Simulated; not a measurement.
**How many bands does the GW gap of BP (honeycomb multilayer) need?**

Wanted: a G0W0 gap for BP (honeycomb multilayer) that is converged in bands and cutoff, or an estimate of the limit.

Method: G0W0 on PBE, plane waves, PAW.

## (1) Set-up

The cell holds 4 atoms: 2 B and 2 P. Cell: a = 3.203 Å, b = 3.203 Å, c = 31.000 Å, α = 90.0°, β = 90.0°, γ = 120.0°. Regions: layer 1 (BP-hc), 2 atoms (1 B and 1 P); layer 2 (BP-hc), 2 atoms (1 B and 1 P). Vacuum lies along c.

Structure file:

```cif
data_structure
_symmetry_space_group_name_H-M 'P 1'
_symmetry_Int_Tables_number 1
_cell_length_a 3.2029
_cell_length_b 3.2029
_cell_length_c 31.0000
_cell_angle_alpha 90.000
_cell_angle_beta 90.000
_cell_angle_gamma 120.000
_cell_volume 275.41
loop_
_atom_site_label
_atom_site_type_symbol
_atom_site_fract_x
_atom_site_fract_y
_atom_site_fract_z
_atom_site_occupancy
B1 B 0.33333 0.66667 0.43720 1
P2 P 0.66667 0.33333 0.43722 1
B3 B 0.66667 0.33333 0.56280 1
P4 P 0.33333 0.66667 0.56278 1
```

The structure was relaxed with PBE-D3(BJ). The runs that relaxed it are not among those shown. The default PAW set here is soft_2. Its files were made with PBE. The Coulomb interaction is cut off across the vacuum.

## (2) 135 empty bands, screening to 36 eV

G0W0 replaces the xc potential by the self-energy, built once from these orbitals. Only a window of levels is corrected, while the sums run over the empty bands that the input names.

Input file input.yaml:

```yaml
crystal:
  lattice:
    - [3.2029207231, 0.0, 0.0]
    - [-1.6014603616, 2.7738107125, 0.0]
    - [0.0, 0.0, 31.0]
  atoms:
    - { symbol: B, position: [0.3333333333, 0.6666666667, 0.4371964119] }
    - { symbol: P, position: [0.6666666667, 0.3333333333, 0.4372224637] }
    - { symbol: B, position: [0.6666666667, 0.3333333333, 0.5628035881] }
    - { symbol: P, position: [0.3333333333, 0.6666666667, 0.5627775363] }
  periodic: [true, true, false]
kpoints:
  mp_grid: { grid: [6, 6, 1] }
hamiltonian:
  xc: pbe
scf:
  occupations: { method: fixed }
gw:
  n_empty_bands: 135
  ecut_chi: 36
  qp_bands: [v2, c2]
  qp_kpoints: band_edges
  screening: { model: contour_deformation }
```

Command:

```
dft run input.yaml --threads 4 --pin off --max-ram 17510MiB --backend cpu --events-out ev --progress --plain --runs-dir out
```

Numbers of over 12 decimals in the logs are rounded to 6 here.

Output:

```text
Engine: dft, aarch64-unknown-linux-gnu
Pseudopotentials: kind: paw
Pseudopotential: B, paw, valence charge 3, recommended cutoff 420 eV (normal), B.paw
Pseudopotential: P, paw, valence charge 5, recommended cutoff 420 eV (normal), P.paw
Functional definition: PBE
  parameter kappa = 0.804
  parameter beta = 0.066725
  exchange = pbe_x(kappa = kappa, mu = beta*pi^2/3)
  correlation = pbe_c(beta = beta)
Crystal: 4 atoms, lattice volume = 275.413 Å³
Basis set: ecut = 420 eV, 5455 PW (Γ)
Bands: 12, of which v1, the nominal top of the filled ones, is band 8 counted from 1 (7 counted from 0)
Symmetry: 12 space group operations
Space group: P-3m1 (ITA 164), of the structure as read, at distance tolerance 6.5e-5 Å
k-points: 7 of 36
Non-local potential: B, projectors of the file, l = 0: 2, l = 1: 2, l = 2: 1
Non-local potential: P, projectors of the file, l = 0: 2, l = 1: 2, l = 2: 2
PAW form: soft (Blöchl's): semilocal exchange-correlation on the pseudo side does not see the compensation charge
PAW one-centre angular grid: B, 110 points (default); XC on 64 Gauss nodes
PAW one-centre angular grid: P, 110 points (default); XC on 64 Gauss nodes
Initial density: superposition of atomic densities (neutral atoms: chi_scale 0, normalization atom), corrected by the library's trained network
Initial wavefunctions: pseudopotential atomic-orbital guess
Functional: x = pbe(κ = 0.804, μ = 0.219515), c = pbe(β = 0.066725)
SCF iter   1: F=—  HF=-1823.326083 eV  |F-HF|=—  |Δ(HF+E_count)|=         —  Δρ=1.24e-3  dr2=9.37e-3  ethr=1.77e-3  ⟨swp⟩=8.0  Hψ=688  notcnv=0  defer=11
preconditioner: auto → none  [insulator: Δε(μ)=1.114 eV  Ē_g=9.768 eV  n_scr=16 (ndim 8)  ℏωp=9.0 eV  f_vac=0.723  ε∞_Penn≈1.8]
SCF iter   2: F=—  HF=-1823.326415 eV  |F-HF|=—  |Δ(HF+E_count)|=   3.32e-4  Δρ=7.22e-4  dr2=4.94e-3  ethr=5.86e-5  ⟨swp⟩=4.9  Hψ=272  notcnv=0  defer=14
SCF iter   3: F=—  HF=-1823.325564 eV  |F-HF|=—  |Δ(HF+E_count)|=   8.52e-4  Δρ=3.22e-4  dr2=3.64e-4  ethr=3.09e-5  ⟨swp⟩=3.3  Hψ=148  notcnv=0  defer=14
SCF iter   4: F=—  HF=-1823.325759 eV  |F-HF|=—  |Δ(HF+E_count)|=   1.95e-4  Δρ=1.39e-4  dr2=3.72e-5  ethr=2.28e-6  ⟨swp⟩=3.6  Hψ=182  notcnv=0  defer=14
SCF iter   5: F=—  HF=-1823.325826 eV  |F-HF|=—  |Δ(HF+E_count)|=   6.66e-5  Δρ=2.74e-5  dr2=1.40e-6  ethr=2.32e-7  ⟨swp⟩=2.9  Hψ=168  notcnv=0  defer=13
SCF iter   6: F=—  HF=-1823.325831 eV  |F-HF|=—  |Δ(HF+E_count)|=   5.90e-6  Δρ=8.45e-6  dr2=2.77e-7  ethr=8.73e-9  ⟨swp⟩=3.1  Hψ=179  notcnv=0  defer=14
SCF iter   7: F=-1823.325831 eV  HF=-1823.325831 eV  |F-HF|=2.87e-8  |Δ(HF+E_count)|=   1.98e-8  Δρ=2.17e-6  dr2=1.63e-8  ethr=6.25e-10  ⟨swp⟩=12.1  Hψ=656  notcnv=0
SCF 1 converged in 7 iterations: F = -1823.325831 eV  dr2 = 1.63e-8
  greatest PAW one-centre occupation: 0.776 electrons in one spin orbital (limit 2), on the P atom at site 3 (counted from 0), in its partial waves of l = 0
NSCF: frozen V_eff on 7 k-points
G₀W₀ screening: q 1/7
[... further progress lines ...]
SCF converged after 7 iterations
Free energy (F): -1823.325831 eV
Harris-Foulkes:  -1823.325831 eV  (|F-HF|=2.87e-8)
Internal energy: -1823.325831 eV  (E = F + TS)
E sigma→0 (E₀):  -1823.325831 eV
Fermi energy:    -5.269327 eV
--- Per-component energies (eV) ---
  E_band       = -178.781007
  E_kinetic    = 237.935843
  E_local      = -14475.860375  (includes V_loc(G=0)·N_el)
  E_nonlocal   = 92.039395
  E_hartree    = 7092.070899
  E_xc         = -186.392359
  E_vxc        = -196.345096  (∫ρ·V_xc dr)
  E_paw        = -1296.232971  (= ΣΔE_a)
  E_vpaw       = -20.687016  (= ΣTr[D̂ρ^β])
  E_aug_tail   = 0.000001  (compensation charges beyond the density's cutoff)
  E_ewald      = 6713.113737
  E_smearing   = -0.000000  (= −TS)
  E_closure    = 0.000000  (closes the sum)
  Σ components = -1823.325831   (vs F -1823.325831, Δ=0.00e0)
--- Band table (eV; the first three rows and the last of 7) ---
  k-point 0: bands = [... 4 lower, -6.8075, -6.8075, -6.7735, -6.7735, -1.4196 (-1.4196°), -0.6645, -0.4937, -0.4937]
  k-point 1: bands = [... 4 lower, -8.5631, -8.3935, -7.4916, -7.4517, -1.2183 (-1.2183°), -1.0919 (-1.0919°), -0.7760, -0.1145]
  k-point 2: bands = [... 4 lower, -8.4441, -8.3988, -7.9737, -7.1119, -2.0398, -1.9481, -1.8677, -1.2305]
  k-point 6: bands = [... 4 lower, -11.4835, -11.3976, -5.2693, -5.2693, -4.1233, -4.1233, 0.5665, 1.9160]
  ° read free of the cell's end (the report's vacuum.weakly_bound_levels)
--- G₀W₀: contour deformation, 6 samples at zero and on the imaginary axis and 1 off it, 36 q-points, 135 empty bands' worth ---
  eigenvalues of the whole cell's RPA ε∞ on this k-mesh (on a slab, of 1 + 4πα/V) = 1.1863, 4.9070, 4.9070; static W/v taken at q = 0 is 0.405910
  gw.qp_kpoints: band_edges: 5 of 7 stored k-points solved, in 2 passes; an edge of the gap read off the rows below is read off those points alone
    valence top: of the k-points left out ik 2 came nearest to being solved in a further pass, in band 8 (counted from 1, as in the quasiparticle table): it holds the edge there only if its correction is more favourable than any solved in that band by at least 1.805 eV; those differ by 0.098 eV
    conduction bottom: of the k-points left out ik 2 came nearest to being solved in a further pass, in band 10 (counted from 1, as in the quasiparticle table): it holds the edge there only if its correction is more favourable than any solved in that band by at least 1.644 eV; those differ by 0.783 eV
  `?` marks the rows in doubt; gw_qp.tsv's column doubts and the gw_qp event give each row's grounds
    ik  band        ε_KS         Σx   Σc(E_QP)       V_xc       Z   E_QP_lin       E_QP  E_QP is
     0     7     -6.7735   -17.7991     2.6742   -15.1861  0.6789    -6.7125    -6.7122  root
     0     8     -6.7735   -17.7991     2.6742   -15.1861  0.6789    -6.7125    -6.7122  root
     0     9     -1.4196    -2.4136    -2.8510    -5.3496  0.7472    -1.3341    -1.3346  root
     0    10     -0.6645    -1.2508    -2.0572    -3.3387  0.7618    -0.6338    -0.6339  root
     1     7     -7.4916   -17.7553     2.8681   -14.8975  0.6666    -7.4813    -7.4813  root
     1     8     -7.4517   -17.7846     2.8554   -14.9457  0.6682    -7.4353    -7.4352  root
     1     9     -1.2183    -6.7136    -4.1472   -11.6244  0.6853    -0.3711    -0.4547  root ?
     1    10     -1.0919    -7.3432    -4.3521   -12.5085  0.6757    -0.1660    -0.2786  root ?
     3     7     -6.5745   -13.5510     1.7433   -11.7045  0.6396    -6.6801    -6.6777  root
     3     8     -5.8368   -13.9357     1.4340   -12.4694  0.6727    -5.8692    -5.8691  root
     3     9     -4.0874    -6.9332    -3.0593   -10.5186  0.6935    -3.5347    -3.5613  root
     3    10     -3.2495    -7.4510    -3.3737   -11.4270  0.6357    -2.6432    -2.6472  root
     5     7     -6.7746   -13.3644     1.7869   -11.4739  0.6169    -6.8800    -6.8781  root
     5     8     -5.9859   -13.6614     1.3623   -12.2624  0.6707    -6.0227    -6.0225  root
     5     9     -3.4669    -7.3887    -3.2310   -11.2136  0.6808    -2.8341    -2.8730  root
     5    10     -2.7316    -7.7292    -3.6366   -11.9976  0.6342    -2.0589    -2.0999  root
     6     7     -5.2693   -13.1058     0.7615   -12.3679  0.6823    -5.2458    -5.2457  root
     6     8     -5.2693   -13.1058     0.7615   -12.3679  0.6823    -5.2458    -5.2457  root
     6     9     -4.1233    -8.1793    -2.7259   -11.4960  0.6832    -3.4963    -3.5325  root
     6    10     -4.1233    -8.1793    -2.7259   -11.4960  0.6832    -3.4963    -3.5325  root
```

It took 9.7 s on 4 threads of Arm Neoverse V2, shared host; peak memory 0.75 GiB.

Reading the cycles: dr2 is the Hartree energy of the density residual (eV), the measure of convergence; HF is the Harris–Foulkes estimate of the energy, which meets the free energy F at convergence.

This step gave:

- bands summed: 143
- plane waves in the screening matrix: 157
- q-points in the mesh: 36
- G0W0 gap on the mesh: 1.684 eV
- k of the valence top: 0.3333, 0.3333, 0
- k of the conduction bottom: 0, -0.5, 0
- starting gap on the mesh: 1.146 eV
- Z at the valence top: 0.6823
- Z at the conduction bottom: 0.6935
- least direct G0W0 gap on the computed points: 1.713 eV

The gap on the mesh goes from 1.15 eV to 1.68 eV, a correction of +0.54 eV, though a band edge has moved to another state.

## (3) 327 empty bands, screening to 65 eV

Bands and screening cutoff are moved together, since each hides the error of the other.

input.yaml: that of step 2 with these lines changed.

```diff
@@ -17,5 +17,6 @@
   occupations: { method: fixed }
+  convergence: { dr2_threshold: 1.0e-10 }
 gw:
-  n_empty_bands: 135
-  ecut_chi: 36
+  n_empty_bands: 327
+  ecut_chi: 65.0
   qp_bands: [v2, c2]
```

Output:

```text
[...]
Crystal: 4 atoms, lattice volume = 275.413 Å³
Basis set: ecut = 420 eV, 5455 PW (Γ)
Bands: 12, of which v1, the nominal top of the filled ones, is band 8 counted from 1 (7 counted from 0)
Symmetry: 12 space group operations
[...]
k-points: 7 of 36
[...]
SCF iter   1: F=—  HF=-1823.326083 eV  |F-HF|=—  |Δ(HF+E_count)|=         —  Δρ=1.24e-3  dr2=9.37e-3  ethr=1.77e-3  ⟨swp⟩=8.0  Hψ=688  notcnv=0  defer=11
[...]
SCF iter   8: F=-1823.325831 eV  HF=-1823.325831 eV  |F-HF|=1.13e-9  |Δ(HF+E_count)|=   3.44e-8  Δρ=1.85e-7  dr2=6.58e-11  ethr=1.00e-12  ⟨swp⟩=12.6  Hψ=838  notcnv=0
SCF 1 converged in 8 iterations: F = -1823.325831 eV  dr2 = 6.58e-11
[...]
NSCF: frozen V_eff on 7 k-points
G₀W₀ screening: q 1/7
[... further progress lines ...]
SCF converged after 8 iterations
Free energy (F): -1823.325831 eV
[...]
Internal energy: -1823.325831 eV  (E = F + TS)
E sigma→0 (E₀):  -1823.325831 eV
Fermi energy:    -5.269146 eV
[...]
--- Band table (eV; the first three rows and the last of 7) ---
  k-point 0: bands = [... 4 lower, -6.8072, -6.8072, -6.7732, -6.7732, -1.4191 (-1.4192°), -0.6628, -0.4934, -0.4934]
  k-point 1: bands = [... 4 lower, -8.5628, -8.3933, -7.4914, -7.4515, -1.2181 (-1.2181°), -1.0917 (-1.0916°), -0.7755, -0.1126]
  k-point 2: bands = [... 4 lower, -8.4438, -8.3985, -7.9735, -7.1117, -2.0396, -1.9479, -1.8675, -1.2302]
  k-point 6: bands = [... 4 lower, -11.4833, -11.3973, -5.2691, -5.2691, -4.1230, -4.1230, 0.5666, 1.9162]
  ° read free of the cell's end (the report's vacuum.weakly_bound_levels)
[...]
bands read: the sum over 335 bands ends inside a degenerate multiplet in 1 slot, whose members it reads at an even weight; the widest, k=6: bands 335 to 336 (counted from 1) at 1/2 each
[...]
0     7     -6.7732   -17.7991     2.3555   -15.1861  0.6736    -7.0363    -7.0307  root
     0     8     -6.7732   -17.7991     2.3555   -15.1861  0.6736    -7.0363    -7.0307  root
     0     9     -1.4191    -2.4150    -2.9080    -5.3521  0.7465    -1.3901    -1.3901  root
     0    10     -0.6628    -1.2559    -2.1058    -3.3482  0.7607    -0.6762    -0.6762  root
     1     7     -7.4914   -17.7553     2.5724   -14.8975  0.6619    -7.7847    -7.7767  root
     1     8     -7.4515   -17.7846     2.5567   -14.9458  0.6635    -7.7413    -7.7337  root
     1     9     -1.2181    -6.7142    -4.3393   -11.6253  0.6798    -0.6100    -0.6463  root
     1    10     -1.0917    -7.3435    -4.5443   -12.5090  0.6698    -0.4217    -0.4705  root
[...]
6     7     -5.2691   -13.1059     0.5248   -12.3679  0.6750    -5.4856    -5.4823  root
     6     8     -5.2691   -13.1059     0.5248   -12.3679  0.6750    -5.4856    -5.4823  root
     6     9     -4.1230    -8.1792    -2.9884   -11.4959  0.6764    -3.7860    -3.7947  root
     6    10     -4.1230    -8.1792    -2.9884   -11.4959  0.6764    -3.7860    -3.7947  root
```

Elapsed: 41 s, on 4 threads; peak memory 1.7 GiB.

This step gave:

| Item | Value |
| --- | --- |
| bands summed | 335 |
| plane waves in the screening matrix | 329 |
| q-points in the mesh | 36 |
| G0W0 gap on the mesh | 1.688 eV |
| k of the valence top | 0.3333, 0.3333, 0 |
| k of the conduction bottom | 0.3333, 0.3333, 0 |
| starting gap on the mesh | 1.146 eV |
| Z at the valence top | 0.6750 |
| Z at the conduction bottom | 0.6764 |
| least direct G0W0 gap on the computed points | 1.688 eV |

Against the run with 6×6×1 mesh, 135 empty bands, screening to 36 eV, the gap moves by +0.003 eV.

## (4) The runs together

Times are wall times on 4 threads of Arm Neoverse V2, shared host, good to a factor of about two.

```csv
mesh,files,frequency,bands summed,cutoff (eV),start (eV),G0W0 (eV),time,host memory (GiB)
6×6×1,default PAW,contour deformation,143,36,1.146,1.684,9.7 s,0.75
6×6×1,default PAW,contour deformation,335,65,1.146,1.688,41 s,1.7
```

The parts of the quasiparticle energy at the two band edges (eV; QP = start + Σx + Σc − Vxc):

```csv
run,edge,start,Σx,Σc,Vxc,Z,QP
143 bands,valence top,-5.27,-13.11,0.76,-12.37,0.68,-5.25
143 bands,conduction bottom,-4.09,-6.93,-3.06,-10.52,0.69,-3.56
335 bands,valence top,-5.27,-13.11,0.52,-12.37,0.68,-5.48
335 bands,conduction bottom,-4.12,-8.18,-2.99,-11.50,0.68,-3.79
```

 Where G0W0 reorders the edges (143 bands), the two states listed lie further apart at the start than the starting gap.

## (5) What came out

| Property | Result |
| --- | --- |
| 143 bands, 36 eV | 1.684 eV |
| 335 bands, 65 eV | 1.688 eV |
| mesh and start | 6×6×1, PBE |

In words: From 143 to 335 bands the gap moves by +0.003 eV while the time grows 4.3-fold. The states at the edges change along the series or lie close to crossing, so no limit is drawn from it. The 6×6×1 mesh misses a band edge: over a band path and its finer mesh (run apart) the PBE gap is 0.88 eV, so the G0W0 gap over the zone may lie about 0.27 eV below its value on the mesh. The mesh in the plane is coarse for a sheet; gap and any exciton binding can still move on denser ones.

[Paths, hosts, dates, memory and timing lines, banners, echoed tables and standing remarks are left out of the program output.]

[Logs are printed without paths, hosts, clocks, repeated set-up lines and the standing remarks that a program may print on its own settings, such as how far it seeks lower states.]

[Runs of the session that timed out or met a known fault of the program may be left out.]

[Cells called generated may have been cut or substituted from an entry of the Crystallography Open Database or the Materials Project.]

[Hosts, paths, dates, database ids (printed as entryN), source tags and the programs' standing remarks are cut or masked in the printed files.]
